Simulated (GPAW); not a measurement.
# puckered GeS monolayer in an electric field, part 3 of 3

Wanted: the out-of-plane polarisability of puckered GeS monolayer.

GPAW 26.7.0; GPAW, PAW setups; layer in a repeated cell with vacuum, relaxation of atoms and in-plane cell (the session's first sound run).

So far. Step 8 (Field on): The dipole is now 0.0435 e Å, against 0.0010 in the run without a field. Step 9 (In a field): The dipole is now 0.0871 e Å, against 0.0010 in the run without a field.

## (10) In a field

Level of this step: GPAW, PAW setups; slab in vacuum (GPAW).

The input, run.py:

```python
import json
import numpy as np
from ase import Atoms
from gpaw import GPAW, PW
from gpaw.external import ConstantElectricField

slab = Atoms(
    ['Ge', 'S', 'S', 'Ge'],
    positions=[
        [0.28210, 0.00000, 7.00000],
        [1.93072, 1.83303, 7.20259],
        [4.14356, 0.00000, 9.35780],
        [2.49495, 1.83303, 9.56041]],
    cell=[[4.42568, 0.0, 0.0], [-0.0, 3.66606, 0.0], [0.0, 0.0, 16.5604]],
    pbc=[True, True, False])

slab.calc = GPAW(mode=PW(400), xc='PBE', kpts={'size': (6, 8, 1), 'gamma': True},
                 occupations={'name': 'fermi-dirac', 'width': 0.05}, nbands='200%',
                 convergence={'density': 1e-05}, maxiter=200,
                 poissonsolver={'dipolelayer': 'xy'},
                 external=ConstantElectricField(0.3, [0, 0, 1]),
                 symmetry={'tolerance': 1e-3}, txt='slab.txt')
result = {}
energy = slab.get_potential_energy()
fermi = slab.calc.get_fermi_level()
v = slab.calc.get_electrostatic_potential().mean((0, 1)) - fermi
n = slab.calc.get_pseudo_density().mean((0, 1))
L = slab.cell[2, 2]
z = np.arange(len(v)) * L / len(v)
low, high = slab.positions[:, 2].min(), slab.positions[:, 2].max()
below, above = np.interp([low - 4.8, high + 4.8], z, v)
slopes = [np.interp(x, z, np.gradient(v, z)) for x in (low - 4.8, high + 4.8)]
eps = np.array([[slab.calc.get_eigenvalues(k, s) for k in range(len(slab.calc.get_ibz_k_points()))]
                for s in range(slab.calc.get_number_of_spins())]) - fermi
top, bottom = eps[eps < 0].max(), eps[eps > 0].min()
dipole = slab.get_dipole_moment()[2]
print(f'energy {energy:.4f} eV, Fermi level {fermi:.4f} eV, dipole {dipole:.5f} e A')
print(f'potential 4.8 A off the faces, from the Fermi level: lower {below:.4f} eV, upper {above:.4f} eV')
print(f'slope of the potential there: lower {slopes[0]:.5f}, upper {slopes[1]:.5f} eV/A')
print(f'nearest levels on the mesh: {top:.4f} and {bottom:.4f} eV')
print('magnetic moment', round(slab.get_magnetic_moment(), 3))
result.update(energy=energy, fermi=fermi, dipole=dipole, below=below, above=above, slopes=slopes, edges=[top, bottom],
              z=z.tolist(), v=v.tolist(), n=n.tolist(), positions=slab.positions.tolist(),
              forces=slab.get_forces(apply_constraint=False).tolist(), moments=slab.get_magnetic_moments().tolist())
json.dump(result, open('result.json', 'w'))
```

Launch:

```console
$ OMP_NUM_THREADS=1 OPENBLAS_NUM_THREADS=1 python run.py
```

What it wrote:

```text
energy -18.1644 eV, Fermi level -0.9729 eV, dipole 0.13064 e A
potential 4.8 A off the faces, from the Fermi level: lower 4.9368 eV, upper 3.4793 eV
slope of the potential there: lower -0.00022, upper 0.00036 eV/A
nearest levels on the mesh: -0.8924 and 0.8675 eV
magnetic moment 0.0
```

Run time: 37 s. Hardware: 1 thread of Arm Neoverse V2, shared host; peak memory 0.24 GiB.

Electrostatic potential energy of an electron (without an applied field's), less the Fermi level, planar mean against z:

```
z (Å)  electrostatic potential energy of an electron (without an applied field's), less the Fermi level, planar mean (eV)
  0.0                                                                                                                4.21
  0.5                                                                                                                4.94
  1.0                                                                                                                4.94
  1.5                                                                                                                4.94
  2.0                                                                                                                4.94
  2.5                                                                                                                4.94
  3.0                                                                                                                4.94
  3.5                                                                                                                4.93
  4.0                                                                                                                4.93
  4.5                                                                                                                4.90
  5.0                                                                                                                4.80
  5.5                                                                                                                4.39
  6.0                                                                                                                2.69
  6.5                                                                                                               -3.95
  7.0                                                                                                               -17.8
  7.5                                                                                                               -10.6
  8.0                                                                                                              -0.179
  8.5                                                                                                               0.206
  9.0                                                                                                               -9.06
  9.5                                                                                                               -19.4
 10.0                                                                                                               -6.40
 10.5                                                                                                                1.03
 11.0                                                                                                                2.93
 11.5                                                                                                                3.36
 12.0                                                                                                                3.45
 12.5                                                                                                                3.47
 13.0                                                                                                                3.48
 13.5                                                                                                                3.48
 14.0                                                                                                                3.48
 14.5                                                                                                                3.48
 15.0                                                                                                                3.48
 15.5                                                                                                                3.48
 16.0                                                                                                                3.48
```

The dipole is now 0.131 e Å, against 0.0010 in the run without a field.

## (11) The series

The members are put on one axis.

This step: induced dipole against applied field (GPAW 26.7.0).

Table of dipole along the normal by field:

```
field (V/Å)  dipole along the normal (e·Å)
     -0.200                        -0.0871
     -0.100                        -0.0435
     -0.050                        -0.0218
      0.000                        0.00103
      0.050                         0.0218
      0.100                         0.0435
      0.200                         0.0871
      0.300                          0.131
```

## (12) Outcome

| Property | Result |
| --- | --- |
| work function, both faces (Fermi level placed in the gap by the smearing) | 4.20 eV |
| ionisation energy from the upper face (highest filled level on the mesh) | 5.09 eV |
| electron affinity from the upper face (lowest empty Kohn-Sham level on the mesh) | 3.33 eV |
| dipole along the normal | 0.0010 e Å, near the numerical noise |
| induced dipole per field | 0.435 e Å per V/Å |
| out-of-plane polarisability per area, α/(ε0 A) | 4.86 Å |

The field induces 0.435 e Å per V/Å, a polarisable thickness α/(ε0 A) of 4.86 Å beside 2.56 Å between the outermost nuclei. A perfect conductor would give the distance between its two image planes; a dielectric of thickness t gives t(1 - 1/ε). The levels nearest the Fermi level on the mesh lie 1.76 eV apart, so the slab is gapped there: the smearing puts the Fermi level inside the gap, and from either face the ionisation energy is the work function plus 0.89 eV. Both are Kohn-Sham levels on the mesh, and semilocal gaps are too small, so the affinity tends to come out too large and the ionisation energy too small. The induced dipole is linear in the field over this range. The small printed dipole stands for a step of -12 meV from the lower to the upper face, and the probes find -0.044 meV; values this small are near the numerical noise of both. The layer's cell and atoms come from the relaxation; spin-orbit coupling and temperature are left out.

[Logs are printed without paths, hosts, clocks, repeated set-up lines and the standing remarks that a program may print on its own settings, such as how far it seeks lower states.]

[Hosts, paths, dates, database ids (printed as entryN), source tags and the programs' standing remarks are cut or masked in the printed files.]
